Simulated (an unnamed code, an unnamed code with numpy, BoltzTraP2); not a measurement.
# Carriers in ZnH2 (invented, CdI2 type), part 2 of 2

How do electrons and holes move in ZnH2 (invented, CdI2 type)? Find the band edges, their curvature and the transport coefficients against doping.

unnamed code; DFT PBEsol, scalar-relativistic, plane waves, PAW.

So far. Step 7 (Bands over the whole zone): On this path the gap is indirect, 1.79 eV, with the valence top between K and Γ and the conduction bottom at K. The least direct gap is 2.94 eV. Step 10 (Curvature at the band edges): The refined gap is 1.747 eV, 47 meV under the value on the ground-state mesh, which misses an extremum.

**11. Transport from the interpolated bands**

Boltzmann transport with one relaxation time: doping only moves the chemical potential, and τ drops out of the Seebeck and Hall coefficients.

This step: DFT PBEsol, scalar-relativistic, plane waves, PAW (unnamed code with numpy post-processing).

Numbers from this step:

| Item | Value |
| --- | --- |
| hole density-of-states mass at 300 K | 2.08 m_e, all valleys |
| electron density-of-states mass at 300 K | 0.688 m_e, all valleys; rough where light |
| gap used | 1.747 eV |

Rigid bands, constant relaxation time; rows that the mesh does not resolve are left out; y agrees with x. Transport, by row, the first 40 of 46 rows:

```csv
T (K),"doping (cm^-3, + holes)",mu - E_VBM (eV),S x (uV/K),S z (uV/K),sigma/tau x (1/(Ω m s)),sigma/tau z (1/(Ω m s)),kappa_e/tau x (W/(m K s)),kappa_e/tau z (W/(m K s)),S² sigma/tau x (W/(m K² s)),S² sigma/tau z (W/(m K² s)),"R_H, B along z (cm³/C)",Lorenz number (1e-8 V²/K²),conductivity mass (m_e),minority/majority carriers,mean S with tau ~ 1/DOS (uV/K)
300,-1.00e21,2.233,-27.5,-21.3,1.06e20,1.30e19,7.98e14,9.99e13,8.03e10,5.90e9,-0.00611,2.51,0.375,2.30e-39,-3.6
300,-3.00e20,1.977,-48.1,-44.5,3.54e19,4.73e18,2.53e14,3.33e13,8.22e10,9.39e9,-0.0207,2.38,0.335,1.50e-34,-28.2
300,-1.00e19,1.744,-248.4,-248.7,1.27e18,1.73e17,7.27e12,9.70e11,7.84e10,1.07e10,-0.622,1.91,0.312,3.80e-29,-200.5
300,-3.00e18,1.708,-348.1,-349.5,3.82e17,5.18e16,2.15e12,2.84e11,4.63e10,6.33e9,-2.07,1.87,0.311,5.00e-28,-300.3
300,-1.00e18,1.679,-441.6,-443.4,1.28e17,1.73e16,7.12e11,9.38e10,2.49e10,3.39e9,-6.21,1.86,0.31,4.80e-27,-394
300,-1.00e17,1.619,-639.5,-641.4,1.28e16,1.73e15,7.10e10,9.35e9,5.22e9,7.10e8,-62.1,1.85,0.31,4.90e-25,-592
300,1.00e17,0.1712,790.1,787.5,6.54e15,2.65e15,3.68e10,1.49e10,4.08e9,1.65e9,50.3,1.88,0.538,4.90e-25,740.8
300,1.00e18,0.1116,591.8,589.2,6.54e16,2.65e16,3.69e11,1.49e11,2.29e10,9.21e9,5.03,1.88,0.538,4.90e-27,542.5
300,3.00e18,0.0829,497.3,494.8,1.96e17,7.96e16,1.11e12,4.47e11,4.85e10,1.95e10,1.68,1.88,0.538,5.30e-28,448.2
300,1.00e19,0.051,394.3,391.8,6.54e17,2.65e17,3.70e12,1.50e12,1.02e11,4.07e10,0.502,1.89,0.538,4.70e-29,345.6
300,3.00e19,0.0203,301.6,299.3,1.96e18,7.94e17,1.12e13,4.53e12,1.78e11,7.11e10,0.167,1.91,0.538,4.70e-30,254.1
300,1.00e20,-0.0188,204.6,202.6,6.53e18,2.63e18,3.86e13,1.55e13,2.73e11,1.08e11,0.0498,1.97,0.539,3.10e-31,160.6
300,3.00e20,-0.0685,127,125.9,1.95e19,7.77e18,1.23e14,4.92e13,3.14e11,1.23e11,0.0162,2.11,0.543,1.50e-32,89.3
300,1.00e21,-0.1619,67.4,66.8,6.30e19,2.49e19,4.38e14,1.73e14,2.86e11,1.11e11,0.00446,2.32,0.56,1.20e-34,36
600,-1.00e21,2.219,-54.5,-57.4,1.06e20,1.33e19,1.67e15,2.30e14,3.15e11,4.40e10,-0.00601,2.64,0.374,5.10e-20,-4
600,-3.00e20,1.967,-89.2,-86.1,3.52e19,4.64e18,4.68e14,6.11e13,2.80e11,3.44e10,-0.0205,2.22,0.338,2.20e-17,-54.8
600,-1.00e20,1.836,-154.7,-152.5,1.22e19,1.63e18,1.48e14,1.94e13,2.91e11,3.80e10,-0.0619,2.02,0.326,8.50e-16,-112.6
600,-3.00e19,1.744,-245.7,-243.8,3.70e18,5.00e17,4.25e13,5.62e12,2.23e11,2.97e10,-0.207,1.91,0.321,1.70e-14,-196.7
600,-1.00e19,1.679,-336.4,-334.7,1.24e18,1.68e17,1.39e13,1.84e12,1.40e11,1.88e10,-0.62,1.87,0.32,1.80e-13,-285.1
600,-3.00e18,1.613,-438.7,-437.1,3.72e17,5.04e16,4.16e12,5.49e11,7.16e10,9.62e9,-2.07,1.86,0.319,2.10e-12,-386.6
600,-1.00e18,1.556,-532.9,-531.4,1.24e17,1.68e16,1.38e12,1.83e11,3.53e10,4.74e9,-6.2,1.85,0.319,1.90e-11,-480.7
600,-1.00e17,1.436,-731.1,-729.7,1.24e16,1.68e15,1.38e11,1.82e10,6.64e9,8.94e8,-62,1.85,0.319,1.90e-9,-678.8
600,1.00e17,0.399,886,884.1,6.40e15,2.56e15,7.56e10,2.99e10,5.03e9,2.00e9,47.1,1.97,0.55,1.90e-9,828.8
600,1.00e18,0.2799,687.6,685.7,6.40e16,2.56e16,7.57e11,2.99e11,3.03e10,1.20e10,4.71,1.97,0.551,1.90e-11,630.4
600,3.00e18,0.2229,593,591.2,1.92e17,7.66e16,2.27e12,8.97e11,6.75e10,2.68e10,1.57,1.97,0.551,2.20e-12,535.9
600,1.00e19,0.1601,489.6,487.7,6.40e17,2.55e17,7.58e12,2.99e12,1.53e11,6.07e10,0.471,1.97,0.551,1.90e-13,432.5
600,3.00e19,0.1018,395.7,393.9,1.92e18,7.65e17,2.28e13,9.01e12,3.00e11,1.19e11,0.157,1.98,0.551,2.10e-14,338.9
600,1.00e20,0.0343,294.8,293.1,6.38e18,2.54e18,7.69e13,3.03e13,5.54e11,2.18e11,0.0466,2,0.553,1.70e-15,238.7
600,3.00e20,-0.0371,207.8,206.4,1.90e19,7.54e18,2.37e14,9.29e13,8.21e11,3.21e11,0.0152,2.07,0.557,1.40e-16,153.3
600,1.00e21,-0.1448,127.9,126.6,6.17e19,2.43e19,8.27e14,3.21e14,1.01e12,3.90e11,0.0042,2.23,0.572,5.30e-18,75.3
900,-1.00e21,2.197,-86.2,-97,1.05e20,1.37e19,2.52e15,3.77e14,7.83e11,1.29e11,-0.00587,2.68,0.377,2.20e-13,-13.8
900,-3.00e20,1.948,-129.5,-128,3.45e19,4.52e18,7.05e14,9.69e13,5.79e11,7.41e10,-0.0204,2.28,0.345,1.80e-11,-79.2
900,-1.00e20,1.802,-203.5,-201.1,1.19e19,1.58e18,2.21e14,2.98e13,4.92e11,6.39e10,-0.0617,2.07,0.334,3.60e-10,-151.6
900,-3.00e19,1.685,-299.2,-296.8,3.61e18,4.82e17,6.42e13,8.61e12,3.23e11,4.25e10,-0.206,1.98,0.329,5.40e-9,-244.7
900,-1.00e19,1.593,-391.5,-389.1,1.21e18,1.62e17,2.12e13,2.84e12,1.85e11,2.45e10,-0.619,1.95,0.328,5.30e-8,-336
900,-3.00e18,1.497,-494.4,-492,3.62e17,4.86e16,6.34e12,8.48e11,8.86e10,1.18e10,-2.06,1.94,0.328,6.10e-7,-438.5
900,-1.00e18,1.411,-588.8,-586.4,1.21e17,1.62e16,2.11e12,2.83e11,4.19e10,5.57e9,-6.19,1.94,0.328,5.50e-6,-532.8
900,-1.00e17,1.232,-786.4,-782.7,1.21e16,1.62e15,2.29e11,3.52e10,7.48e9,9.94e8,-61.8,2.12,0.328,5.60e-4,-730.9
900,1.00e17,0.6509,946.1,944.6,6.21e15,2.45e15,1.49e11,4.80e10,5.56e9,2.19e9,42.9,2.59,0.569,5.60e-4,867.4
900,1.00e18,0.4723,750.3,747.1,6.20e16,2.45e16,1.15e12,4.34e11,3.49e10,1.37e10,4.32,2.05,0.569,5.60e-6,682.5
```

Mean of the diagonal. Seebeck coefficient against p-type doping:

```csv
p-type doping (cm^-3),300 K (μV/K),600 K (μV/K),900 K (μV/K)
1.0e17,789,885,946
1.0e18,591,687,749
3.0e18,496,592,655
1.0e19,394,489,551
3.0e19,301,395,457
1.0e20,204,294,355
3.0e20,127,207,265
1.0e21,67.2,128,176
```

The density of states has structure finer than the step of the table below, so its rows give means over 0.1 eV, whole bins alone (the curve runs from -1.5 to 3.24 eV). Peaks (eV: height): -0.94: 1.70, 2.88: 0.966.

Table of density of states by energy, zero at the valence-band maximum; means over each step:

```csv
energy (eV),density of states (states/eV/cell)
-1.4,0.457
-1.3,0.668
-1.2,0.885
-1.1,1.23
-1.0,1.57
-0.9,1.55
-0.8,1.37
-0.7,1.23
-0.6,1.15
-0.5,0.932
-0.4,0.720
-0.3,0.472
-0.2,0.318
-0.1,0.193
0.0,0.0436
0.1,0
0.2,0
0.3,0
0.4,0
0.5,0
0.6,0
0.7,0
0.8,0
0.9,0
1.0,0
1.1,0
1.2,0
1.3,0
1.4,0
1.5,0
1.6,0
1.7,8.0e-4
1.8,0.0236
1.9,0.0439
2.0,0.0595
2.1,0.0746
2.2,0.0913
2.3,0.135
2.4,0.257
2.5,0.353
2.6,0.442
2.7,0.573
2.8,0.719
2.9,0.867
3.0,0.741
3.1,0.688
```

Settings: bands on 18×18×10 points, 1863 star functions (5 a point), sums on 96×96×55; no shift of the gap.

The thermal density-of-states mass of electrons, 0.69 mₑ, agrees with 0.67 mₑ from the curvature and the valley count.

**12. BoltzTraP2**

BoltzTraP2 reads the same dense bands, as an independent check.

This step: DFT PBEsol, scalar-relativistic, plane waves, PAW; rigid bands, constant relaxation time (BoltzTraP2 26.3.1).

The run is started by

```bash
$ btp2 -vv -n 2 interpolate -m 10 -e -0.1 -E 0.1 boltztrap.boltztrap
$ btp2 -vv -n 2 integrate interpolation.bt2 300:801:250
```

It took 6.5 s on 2 threads of Arm Neoverse V1, shared host; peak memory 0.34 GiB.

Resolved: 1.6 or more steps of the interpolation mesh to the thermal or Fermi wavevector, and some 400 points in the thermal shell; interpolated between the rows of .condtens and .halltens to the stated doping; y agrees with x. Transport, by row:

```csv
T (K),"doping (cm^-3, + holes)",mu - E_VBM (eV),S x (uV/K),S z (uV/K),sigma/tau x (1/(Ω m s)),sigma/tau z (1/(Ω m s)),kappa_e/tau x (W/(m K s)),kappa_e/tau z (W/(m K s)),"R_H xyz, B along z (cm³/C)",resolved by the mesh
300,-1.00e21,2.231,-10.2,-18.3,9.20e19,1.30e19,8.39e14,9.97e13,-0.00722,no
300,-3.00e20,1.975,-30.2,-47.5,3.74e19,4.72e18,2.29e14,3.20e13,-0.0198,no
300,-1.00e20,1.855,-82.1,-84.8,1.18e19,1.71e18,9.03e13,1.08e13,-0.0658,no
300,-3.00e19,1.786,-170.3,-166.6,3.89e18,5.34e17,2.03e13,3.04e12,-0.2,no
300,-1.00e19,1.744,-257.3,-252.6,1.23e18,1.74e17,7.09e12,9.90e11,-0.636,no
300,-1.00e18,1.679,-444.5,-445.1,1.24e17,1.73e16,7.49e11,9.81e10,-6.39,no
300,1.00e18,0.1126,593.6,587.5,6.31e16,2.62e16,3.56e11,1.47e11,5.2,no
300,1.00e19,0.0519,395.6,389.9,6.34e17,2.62e17,3.62e12,1.49e12,0.516,no
300,3.00e19,0.021,302,297,1.92e18,7.88e17,1.11e13,4.54e12,0.17,no
300,1.00e20,-0.0184,204.6,200.1,6.42e18,2.61e18,3.91e13,1.58e13,0.0505,no
300,3.00e20,-0.0687,129.4,126.1,1.94e19,7.68e18,1.22e14,5.02e13,0.0161,no
300,1.00e21,-0.1619,70.5,68.7,6.29e19,2.53e19,4.38e14,1.70e14,0.00442,no
550,-1.00e21,2.222,-46.6,-49.1,1.02e20,1.33e19,1.62e15,2.06e14,-0.0063,no
550,-3.00e20,1.969,-76.8,-79.7,3.50e19,4.64e18,4.39e14,5.62e13,-0.0207,no
550,-1.00e20,1.84,-146.2,-141.3,1.22e19,1.66e18,1.36e14,1.82e13,-0.062,no
550,-3.00e19,1.753,-235.8,-232.6,3.72e18,5.11e17,3.86e13,5.16e12,-0.206,no
550,-1.00e19,1.692,-326.9,-323.7,1.24e18,1.71e17,1.26e13,1.68e12,-0.62,no
550,-1.00e18,1.578,-523.4,-520.3,1.24e17,1.71e16,1.25e12,1.67e11,-6.22,no
550,1.00e18,0.2504,675.7,672.7,6.37e16,2.56e16,6.82e11,2.75e11,4.8,yes
550,1.00e19,0.1405,477.8,474.8,6.37e17,2.56e17,6.87e12,2.76e12,0.479,yes
550,3.00e19,0.0867,384,381.2,1.91e18,7.66e17,2.07e13,8.33e12,0.159,yes
550,1.00e20,0.0239,283.3,280.9,6.37e18,2.55e18,7.01e13,2.81e13,0.0473,yes
550,3.00e20,-0.0438,197,195.7,1.91e19,7.56e18,2.16e14,8.58e13,0.0153,yes
550,1.00e21,-0.1485,118.6,117.4,6.20e19,2.46e19,7.62e14,2.96e14,0.00424,no
800,-1.00e21,2.205,-75,-83,1.05e20,1.36e19,2.28e15,3.27e14,-0.00596,no
800,-3.00e20,1.955,-115.4,-113.6,3.45e19,4.55e18,6.28e14,8.34e13,-0.0206,no
800,-1.00e20,1.814,-188.1,-184.4,1.20e19,1.60e18,1.93e14,2.60e13,-0.0618,no
800,-3.00e19,1.706,-283.2,-279.4,3.64e18,4.92e17,5.59e13,7.48e12,-0.206,no
800,-1.00e19,1.623,-375.4,-371.6,1.22e18,1.65e17,1.84e13,2.46e12,-0.619,no
800,-1.00e18,1.461,-572.6,-568.8,1.22e17,1.66e16,1.82e12,2.43e11,-6.19,no
800,1.00e18,0.4063,731.9,729,6.25e16,2.48e16,1.01e12,3.91e11,4.46,yes
800,1.00e19,0.2469,533.8,530.9,6.25e17,2.48e17,1.02e13,3.93e12,0.445,yes
800,3.00e19,0.17,439.8,436.9,1.87e18,7.43e17,3.07e13,1.18e13,0.148,yes
800,1.00e20,0.0826,338,335.2,6.24e18,2.47e18,1.03e14,3.95e13,0.044,yes
800,3.00e20,-0.0051,248.8,246.2,1.86e19,7.35e18,3.13e14,1.19e14,0.0143,yes
800,1.00e21,-0.1257,162.5,159.4,6.07e19,2.38e19,1.07e15,4.02e14,0.00398,no
```

**13. Summary of results**

* gap: 1.747 eV, indirect
* valence-band maximum: Γ–K at 0.71
* conduction-band minimum: K
* electron masses (mₑ): 0.217, 0.217, 1.59
* electron valleys: 2
* hole masses (mₑ): 0.319, 0.577, 1.2
* hole valleys: 6
* Seebeck coefficient at 300 K, n-type 1e19 cm⁻³ (x, y, z): -248, -248, -249 µV/K
* Seebeck coefficient at 300 K, p-type 1e19 cm⁻³ (x, y, z): 394, 394, 392 µV/K

What this shows: ZnH2 (invented, CdI2 type) has an indirect gap of 1.75 eV at this level, from Γ–K at 0.71 to K, with conductivity masses of 0.30 mₑ (from the curvature) for electrons and 0.53 mₑ for holes. The conduction valley is strongly anisotropic: its heaviest mass is 7.3 times its lightest. Between 1e17 and 1e18 cm⁻³ the Seebeck coefficient of holes falls by 198 µV/K, the (k/e) ln 10 = 198 µV/K a decade of a non-degenerate gas. Semilocal functionals usually give gaps that are too small, and light masses that are too light along with them. The structure was built on a prototype and is not known to exist; its stability against other structures was not tested.

[Launcher and loader lines and one remark on files are left out of these logs.]

[Logs are printed without paths, hosts, clocks, repeated set-up lines and the standing remarks that a program may print on its own settings, such as how far it seeks lower states.]

[Hosts, paths, dates, database ids (printed as entryN), source tags and the programs' standing remarks are cut or masked in the printed files.]
